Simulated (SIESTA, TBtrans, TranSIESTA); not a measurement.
**C chain with one bond drawn out by 1.4 Å: electron transport**

Aim: the current through C chain with one bond drawn out by 1.4 Å as the bias grows, with the potential solved under bias. The current runs along the third cell vector; the first and last atoms are layers of the leads.

Calculated with SIESTA 5.4.2, TranSIESTA 5.4.2 and TBtrans 5.4.2; PBEsol, numerical atomic orbitals (SZP), PseudoDojo norm-conserving files converted to PSML; Green functions with half-infinite leads, in the first sound run; inputs show where later runs differ.

## (1) The structure

The cell holds 16 atoms: 16 C. Its edges and angles: a = 9.000 Å, b = 9.000 Å, c = 21.880 Å, α = 90.0°, β = 90.0°, γ = 90.0°. Regions: left electrode layer, 6 atoms (6 C); scattering region, 4 atoms (4 C); right electrode layer, 6 atoms (6 C). Vacuum lies along a and b. The structure's axis is c.

As a file:

```xyz
16
Lattice="9.0000 0.0000 0.0000 0.0000 9.0000 0.0000 0.0000 0.0000 21.8800" Properties=species:S:1:pos:R:3
C     4.5000    4.5000    0.6400
C     4.5000    4.5000    1.9200
C     4.5000    4.5000    3.2000
C     4.5000    4.5000    4.4800
C     4.5000    4.5000    5.7600
C     4.5000    4.5000    7.0400
C     4.5000    4.5000    8.3200
C     4.5000    4.5000    9.6000
C     4.5000    4.5000   12.2800
C     4.5000    4.5000   13.5600
C     4.5000    4.5000   14.8400
C     4.5000    4.5000   16.1200
C     4.5000    4.5000   17.4000
C     4.5000    4.5000   18.6800
C     4.5000    4.5000   19.9600
C     4.5000    4.5000   21.2400
```

## (2) One principal layer of the lead

The half-infinite leads enter through self-energies, which come from the Hamiltonian of one bulk principal layer. This run also gives the lead's Fermi level, to which the junction is matched.

Contents of ELEC.fdf:

```
SystemLabel ELEC
NumberOfAtoms 6
NumberOfSpecies 1
%block ChemicalSpeciesLabel
  1 6 C
%endblock ChemicalSpeciesLabel
LatticeConstant 1.0 Ang
%block LatticeVectors
  9.000000 0.000000 0.000000
  0.000000 9.000000 0.000000
  0.000000 0.000000 7.680000
%endblock LatticeVectors
AtomicCoordinatesFormat Ang
%block AtomicCoordinatesAndAtomicSpecies
  4.500000 4.500000 0.640000 1
  4.500000 4.500000 1.920000 1
  4.500000 4.500000 3.200000 1
  4.500000 4.500000 4.480000 1
  4.500000 4.500000 5.760000 1
  4.500000 4.500000 7.040000 1
%endblock AtomicCoordinatesAndAtomicSpecies
XC.Functional GGA
XC.Authors PBEsol
PAO.BasisSize SZP
PAO.EnergyShift 0.01 Ry
PAO.SplitNorm 0.15
Mesh.Cutoff 250 Ry
ElectronicTemperature 300 K
Spin non-polarized
MaxSCFIterations 200
SCF.MustConverge true
SCF.DM.Tolerance 0.0001
SCF.H.Tolerance 0.001 eV
SCF.Mixer.Method Pulay
SCF.Mixer.Weight 0.1
SCF.Mixer.History 10
WriteMullikenPop 1
%block kgrid.MonkhorstPack
  1 0 0 0.0
  0 1 0 0.0
  0 0 40 0.0
%endblock kgrid.MonkhorstPack
Diag.ParallelOverK true
TS.HS.Save true
```

Launch:

```
> OMP_NUM_THREADS=1 mpirun -n 2 siesta ELEC.fdf > main.lead.out
```

Output:

```text
[set-up: chosen lines alone; mixer, timer, moment and ruler lines and repeats of a warning are left out throughout]
                           *  WELCOME TO SIESTA  *
reinit: Reading from file ELEC.fdf
reinit: System Label: ELEC
%block PAO.Basis                 # Define Basis set
# WARNING: This information might be incomplete!
C                     2                    # Species label, number of l-shells
 n=2   0   1                         # n, l, Nzeta
   4.484
   1.000
 n=2   1   1 P   1                   # n, l, Nzeta, Polarization, NzetaPol
   5.414
   1.000
%endblock PAO.Basis
siesta: System type = chain
initatomlists: Number of atoms, orbitals, and projectors:      6    54    48
redata: Spin configuration                          = none
redata: Mesh Cutoff                                 =   250.0000 Ry
redata: Max. number of SCF Iter                     =      200
Total number of electrons:    24.000000
siesta: k-grid: Number of k-points = 21
Attempting to read DM from file... Failed...
InitMesh: MESH = 90 x 90 x 80 = 648000
InitMesh: Mesh cutoff (required, used) =   250.000   276.377 Ry
[...]
iscf     Eharris(eV)        E_KS(eV)     FreeEng(eV)     dDmax    Ef(eV) dHmax(eV)
   scf:    1     -965.072347     -963.045924     -963.049628  1.413142 -6.240597  0.983742
   scf:    2     -963.050172     -963.048052     -963.051757  0.001066 -6.338177  0.880598
   scf:    3     -963.064378     -963.056486     -963.060198  0.009114 -7.170100  0.012183
   scf:    4     -963.056566     -963.056530     -963.060242  0.000349 -7.175990  0.001300
   scf:    5     -963.056529     -963.056529     -963.060242  0.000047 -7.179443  0.003456
   scf:    6     -963.056529     -963.056529     -963.060242  0.000008 -7.178934  0.002788
mix: Pulay -- inversion failed, > SVD [rank/size] 2 / 5
   scf:    7     -963.056530     -963.056530     -963.060242  0.000029 -7.176870  0.000078
SCF Convergence by DM+H criterion
max |DM_out - DM_in|         :     0.0000288760
max |H_out - H_in|      (eV) :     0.0000781164
SCF cycle converged after 7 iterations
[...]
siesta: E_KS(eV) =             -963.0565
[...]
Max    0.004427    constrained
[...]
siesta: Final energy (eV):
siesta:  Band Struct. =    -372.111715
siesta:       Kinetic =     598.394984
siesta:       Hartree =    1210.228414
siesta:         Edftu =       0.000000
siesta:       Eso     =       0.000000
siesta:    Ext. field =       0.000000
siesta:         Exch. =    -296.733702
siesta:         Corr. =     -30.802450
siesta:     Bulk bias =       0.000000
siesta:   Exch.-corr. =    -327.536152
siesta:  Ion-electron =   -3034.255793
siesta:       Ion-ion =     590.112018
siesta:       Ekinion =       0.000000
siesta: D3 dispersion =       0.000000
siesta:         Total =    -963.056530
siesta:         Fermi =      -7.176870
[...]
WARNING: BASIS_ENTHALPY and BASIS_HARRIS_ENTHALPY files are deprecated. They will be removed in future releases.
[...]
Mulliken Atomic Populations:
Atom #   charge [q] valence [e]  Species
     1     0.000002    3.999998  C
     2    -0.000003    4.000003  C
     3     0.000002    3.999998  C
     4     0.000002    3.999998  C
     5    -0.000003    4.000003  C
     6     0.000002    3.999998  C
--------------------
 Total     0.000000
[...]
Job completed
Job completed
```

It took 3.5 s on 2 MPI ranks of Arm Neoverse V1, shared host; peak memory 0.36 GiB.

This step gave:

```
free energy                                    : -963.0602 eV
Fermi energy                                   : -7.177 eV
orbitals                                       : 54
largest coupling past the next principal layer : 0 eV
```

SIESTA lists orbital radii in bohr. The longest on the lead's atoms, 5.41 bohr, is 2.86 Å, so two such orbitals overlap up to 5.73 Å; the nearest atoms of layers two apart are 8.96 Å apart. The projectors of the pseudopotentials let the Hamiltonian reach a little farther than the overlap.

A principal layer may touch only the next one. The stored Hamiltonian has no element past the next layer.

## (3) Self-consistent junction, 0 V

This step: PBEsol, numerical atomic orbitals (SZP), PseudoDojo norm-conserving files converted to PSML; open system by non-equilibrium Green functions (TranSIESTA 5.4.2).

The scattering region is made self-consistent with the leads attached; the density comes from a contour in the complex plane, and the charge is free to flow in or out.

Contents of DEV.fdf:

```
SystemLabel DEV
NumberOfAtoms 16
NumberOfSpecies 1
%block ChemicalSpeciesLabel
  1 6 C
%endblock ChemicalSpeciesLabel
LatticeConstant 1.0 Ang
%block LatticeVectors
  9.000000 0.000000 0.000000
  0.000000 9.000000 0.000000
  0.000000 0.000000 21.880000
%endblock LatticeVectors
AtomicCoordinatesFormat Ang
%block AtomicCoordinatesAndAtomicSpecies
  4.500000 4.500000 0.640000 1
  4.500000 4.500000 1.920000 1
  4.500000 4.500000 3.200000 1
  4.500000 4.500000 4.480000 1
  4.500000 4.500000 5.760000 1
  4.500000 4.500000 7.040000 1
  4.500000 4.500000 8.320000 1
  4.500000 4.500000 9.600000 1
  4.500000 4.500000 12.280000 1
  4.500000 4.500000 13.560000 1
  4.500000 4.500000 14.840000 1
  4.500000 4.500000 16.120000 1
  4.500000 4.500000 17.400000 1
  4.500000 4.500000 18.680000 1
  4.500000 4.500000 19.960000 1
  4.500000 4.500000 21.240000 1
%endblock AtomicCoordinatesAndAtomicSpecies
XC.Functional GGA
XC.Authors PBEsol
PAO.BasisSize SZP
PAO.EnergyShift 0.01 Ry
PAO.SplitNorm 0.15
Mesh.Cutoff 250 Ry
ElectronicTemperature 300 K
Spin non-polarized
MaxSCFIterations 200
SCF.MustConverge true
SCF.DM.Tolerance 0.002
SCF.H.Tolerance 0.03 eV
TS.SCF.DM.Tolerance 0.0001
TS.SCF.H.Tolerance 2.205e-04 Ry
SCF.Mixer.Method Pulay
SCF.Mixer.Weight 0.1
SCF.Mixer.History 10
WriteMullikenPop 1
%block kgrid.MonkhorstPack
  1 0 0 0.0
  0 1 0 0.0
  0 0 7 0.0
%endblock kgrid.MonkhorstPack
%block TS.Elecs
  Left
  Right
%endblock TS.Elecs
%block TS.Elec.Left
  HS ELEC.TSHS
  chemical-potential Left
  semi-inf-direction -A3
  electrode-position 1
  bulk true
  Eta 0.0001 eV
  Out-of-core true
  tbt.Out-of-core false
%endblock TS.Elec.Left
%block TS.Elec.Right
  HS ELEC.TSHS
  chemical-potential Right
  semi-inf-direction +A3
  electrode-position end -1
  bulk true
  Eta 0.0001 eV
  Out-of-core true
  tbt.Out-of-core false
%endblock TS.Elec.Right
%block TS.ChemPots
  Left
  Right
%endblock TS.ChemPots
%block TS.ChemPot.Left
  mu V/2
  contour.eq
    begin
      C-Left
      T-Left
    end
%endblock TS.ChemPot.Left
%block TS.Contour.C-Left
  part circle
  from -30.0 eV + V/2 to -10 kT + V/2
  points 25
  method g-legendre
%endblock TS.Contour.C-Left
%block TS.Contour.T-Left
  part tail
  from prev to inf
  points 10
  method g-fermi
%endblock TS.Contour.T-Left
%block TS.ChemPot.Right
  mu -V/2
  contour.eq
    begin
      C-Right
      T-Right
    end
%endblock TS.ChemPot.Right
%block TS.Contour.C-Right
  part circle
  from -30.0 eV - V/2 to -10 kT - V/2
  points 25
  method g-legendre
%endblock TS.Contour.C-Right
%block TS.Contour.T-Right
  part tail
  from prev to inf
  points 10
  method g-fermi
%endblock TS.Contour.T-Right
TS.Elecs.Neglect.Principal true
TS.Contours.Eq.Pole 2.5 eV
%block TS.Contours.nEq
  neq
%endblock TS.Contours.nEq
%block TS.Contour.nEq.neq
  part line
  from -|V|/2 - 5 kT to |V|/2 + 5 kT
  delta 0.02 eV
  method mid-rule
%endblock TS.Contour.nEq.neq
SaveElectrostaticPotential true
DM.UseSaveDM true
SolutionMethod transiesta
TS.Voltage 0 eV
TS.SCF.dQ.Converge false
TS.Contours.nEq.Eta 0.005 eV
```

Launch:

```
> OMP_NUM_THREADS=1 mpirun -n 2 siesta DEV.fdf > main.scf0.out
```

Output:

```text
[set-up: chosen lines alone; mixer, timer, moment and ruler lines and repeats of a warning are left out throughout]
                           *  WELCOME TO SIESTA  *
reinit: Reading from file DEV.fdf
reinit: System Label: DEV
# WARNING: This information might be incomplete!
siesta: System type = chain
initatomlists: Number of atoms, orbitals, and projectors:     16   144   128
redata: Spin configuration                          = none
redata: Mesh Cutoff                                 =   250.0000 Ry
redata: Max. number of SCF Iter                     =      200
Total number of electrons:    64.000000
siesta: k-grid: Number of k-points = 4
ts: Voltage                                         =    0.0000 Volts
ts: Electronic temperature                          =  300.000000 K
ts: Solution method                                 =    BTD
ts:           >> Electrodes <<
ts: >> Left
ts:   Semi-infinite direction for electrode         = negative wrt. E3
ts:   Chemical shift                                =    0.000000 eV
ts:   Electronic temperature                        =  300.000000 K
ts:   Bulk H, S in electrode region                 =    T
ts: >> Right
ts:   Semi-infinite direction for electrode         = positive wrt. E3
ts:   Chemical shift                                =    0.000000 eV
ts:   Electronic temperature                        =  300.000000 K
ts:   Bulk H, S in electrode region                 =    T
ts:            >> Residual contour <<
ts:    Number of poles                              =   16
ts:          >> Equilibrium contour <<
 Left principal cell is perfect!
 Right principal cell is perfect!
Attempting to read DM, EDM from TSDE file... Failed...
Attempting to read DM from file... Failed...
transiesta: Initialization run using siesta
InitMesh: MESH = 90 x 90 x 216 = 1749600
InitMesh: Mesh cutoff (required, used) =   250.000   269.349 Ry
[...]
iscf     Eharris(eV)        E_KS(eV)     FreeEng(eV)     dDmax    Ef(eV) dHmax(eV)
   scf:    1    -2555.049523    -2557.823050    -2557.880486  1.413161 -6.584921  9.108258
   scf:    2    -2517.557309    -2551.201920    -2551.204347  0.735024 -6.264226 16.477138
   scf:    3    -2547.976767    -2560.096681    -2560.157160  0.726210 -6.620273  5.514972
   scf:    4    -2530.610515    -2553.960947    -2553.972886  0.706649 -6.541430 13.903603
   scf:    5    -2554.630067    -2554.339825    -2554.343690  0.041819 -6.872870 13.134160
   scf:    6    -2561.958129    -2562.003267    -2562.088386  0.439698 -7.367121  0.427613
   scf:    7    -2556.670873    -2560.224384    -2560.291862  0.231044 -7.437297  6.172592
   scf:    8    -2562.626490    -2561.757147    -2561.840550  0.131794 -7.431751  2.516015
   scf:    9    -2561.789632    -2562.012002    -2562.097753  0.119299 -7.406485  0.694337
   scf:   10    -2559.139189    -2561.174016    -2561.250038  0.203147 -7.434865  4.250949
   scf:   11    -2562.018678    -2561.640912    -2561.722323  0.051807 -7.429206  2.895153
   scf:   12    -2561.648182    -2561.644552    -2561.725992  0.000368 -7.429009  2.880476
[... 51 further cycles ...]
ts-scf:   46    -3702.449615    -3703.226577    -3703.226577  0.038836 -7.408531  0.394467
mix: Pulay -- inversion failed, > SVD [rank/size] 3 / 9
ts-q:         D        E1        C1        E2        C2         dQ
ts-q:    15.038    22.868     1.041    22.868     1.041 -0.160E-01
ts-scf:   47    -3702.777572    -3703.004182    -3703.004182  0.010292 -7.408531  0.071373
ts-q:    15.035    22.868     1.041    22.868     1.041 -0.191E-01
ts-scf:   48    -3702.959032    -3702.981628    -3702.981628  0.000965 -7.408531  0.039456
ts-q:    15.034    22.868     1.041    22.868     1.041 -0.196E-01
ts-scf:   49    -3702.973782    -3702.977706    -3702.977706  0.000141 -7.408531  0.033914
ts-q:    15.035    22.868     1.041    22.868     1.041 -0.190E-01
ts-scf:   50    -3702.985457    -3702.981582    -3702.981582  0.000232 -7.408531  0.039538
ts-q:    15.035    22.868     1.041    22.868     1.041 -0.192E-01
ts-scf:   51    -3702.979058    -3702.980320    -3702.980320  0.000026 -7.408531  0.037787
ts-q:    15.004    22.868     1.042    22.868     1.042 -0.479E-01
ts-scf:   52    -3702.558100    -3702.771902    -3702.771902  0.009924 -7.408531  0.258753
ts-q:    15.042    22.868     1.041    22.868     1.041 -0.126E-01
ts-scf:   53    -3703.276717    -3703.027389    -3703.027389  0.012483 -7.408531  0.106009
ts-q:    15.030    22.868     1.041    22.868     1.041 -0.237E-01
ts-scf:   54    -3702.867997    -3702.948024    -3702.948024  0.003844 -7.408531  0.008438
ts-q:    15.032    22.868     1.041    22.868     1.041 -0.219E-01
ts-scf:   55    -3702.972876    -3702.960452    -3702.960452  0.000628 -7.408531  0.009583
ts-q:    15.031    22.868     1.041    22.868     1.041 -0.229E-01
ts-scf:   56    -3702.945252    -3702.952858    -3702.952858  0.000259 -7.408531  0.000454
ts-q:    15.031    22.868     1.041    22.868     1.041 -0.228E-01
ts-scf:   57    -3702.954650    -3702.953754    -3702.953754  0.000041 -7.408531  0.000851
SCF Convergence by DM+H criterion
max |DM_out - DM_in|         :     0.0000409663
max |H_out - H_in|      (eV) :     0.0008506991
     Q(TS) - Q(dev)          :    -0.0227856443
SCF cycle converged after 57 iterations
[...]
siesta: E_KS(eV) =            -2561.4546
[...]
Max    4.820021    constrained
[...]
Max    4.820021    constrained
[...]
transiesta: Charge distribution, target =     64.00000
Total charge                  [Q]  :     63.97721
Device                        [D]  :     15.03085
Left                          [E1] :    22.86751
Left                 / device [C1] :     1.04112
Right                         [E2] :    22.86751
Right                / device [C2] :     1.04112
Other                         [O]  :      1.12911
Excess charge                [dQ]  : -2.27856E-02
[...]
siesta: Final energy (eV):
siesta:  Band Struct. =    -964.865795
siesta:       Kinetic =    1582.286171
siesta:       Hartree =    3129.882919
siesta:         Edftu =       0.000000
siesta:       Eso     =       0.000000
siesta:    Ext. field =       0.000000
siesta:         Exch. =    -786.709246
siesta:         Corr. =     -81.207584
siesta:     Bulk bias =       0.000000
siesta:   Exch.-corr. =    -867.916829
siesta:  Ion-electron =   -7862.857916
siesta:       Ion-ion =    1457.151014
siesta:       Ekinion =       0.000000
siesta: D3 dispersion =       0.000000
siesta:         Total =   -2561.454642
ts:         E-dN  =       0.000000
ts:     Band Stru =    -236.973246
ts:       Kinetic =     407.521092
ts:      Ion-elec =   -7829.591948
ts:         Total =   -3702.953754
siesta:         Fermi =      -7.408531
siesta: Atomic forces (eV/Ang):
siesta:      1    0.000000    0.000000    0.911802
siesta:      2   -0.000000    0.000000   -0.965877
siesta:      3    0.000000    0.000000    1.101278
siesta:      4    0.000000    0.000000   -1.324385
siesta:      5   -0.000000    0.000000    1.715129
siesta:      6   -0.000000    0.000000   -2.864573
siesta:      7    0.000000    0.000000    1.256405
siesta:      8    0.000000    0.000000    4.820021
siesta:      9   -0.000000    0.000000   -4.820021
siesta:     10   -0.000000    0.000000   -1.256405
siesta:     11    0.000000    0.000000    2.864573
siesta:     12    0.000000    0.000000   -1.715129
siesta:     13   -0.000000    0.000000    1.324385
siesta:     14    0.000000    0.000000   -1.101278
siesta:     15    0.000000   -0.000000    0.965877
siesta:     16   -0.000000    0.000000   -0.911802
siesta: ----------------------------------------
siesta:    Tot    0.000000    0.000000    0.000000
[...]
WARNING: BASIS_ENTHALPY and BASIS_HARRIS_ENTHALPY files are deprecated. They will be removed in future releases.
[...]
Mulliken Atomic Populations:
Atom #   charge [q] valence [e]  Species
     1     0.000234    3.999766  C
     2     0.004681    3.995319  C
     3    -0.004114    4.004114  C
     4     0.011510    3.988490  C
     5    -0.005368    4.005368  C
     6     0.040433    3.959567  C
     7    -0.039696    4.039696  C
     8     0.003713    3.996287  C
     9     0.003713    3.996287  C
    10    -0.039696    4.039696  C
    11     0.040433    3.959567  C
    12    -0.005368    4.005368  C
    13     0.011510    3.988490  C
    14    -0.004114    4.004114  C
    15     0.004681    3.995319  C
    16     0.000234    3.999766  C
--------------------
 Total     0.022786
[...]
dhscf: Vacuum level (max, mean) =    0.094002    0.052624 eV
[...]
Job completed
Job completed
```

Elapsed: 51 s, on 2 MPI ranks; peak memory 0.57 GiB.

Numbers from this step:

```yaml
orbitals: 144
excess_charge_of_the_open_region: -0.0228 e
```

The open region is not held to a fixed charge; it ends 0.023 electron under neutrality, which is small.

[end of part 1 of 4]

[Logs are printed without paths, hosts, clocks, repeated set-up lines and the standing remarks that a program may print on its own settings, such as how far it seeks lower states.]

[Hosts, paths, dates, database ids (printed as entryN), source tags and the programs' standing remarks are cut or masked in the printed files.]

[The hand estimate by Mott's formula is printed only where it lies within 25 % of the full integral.]
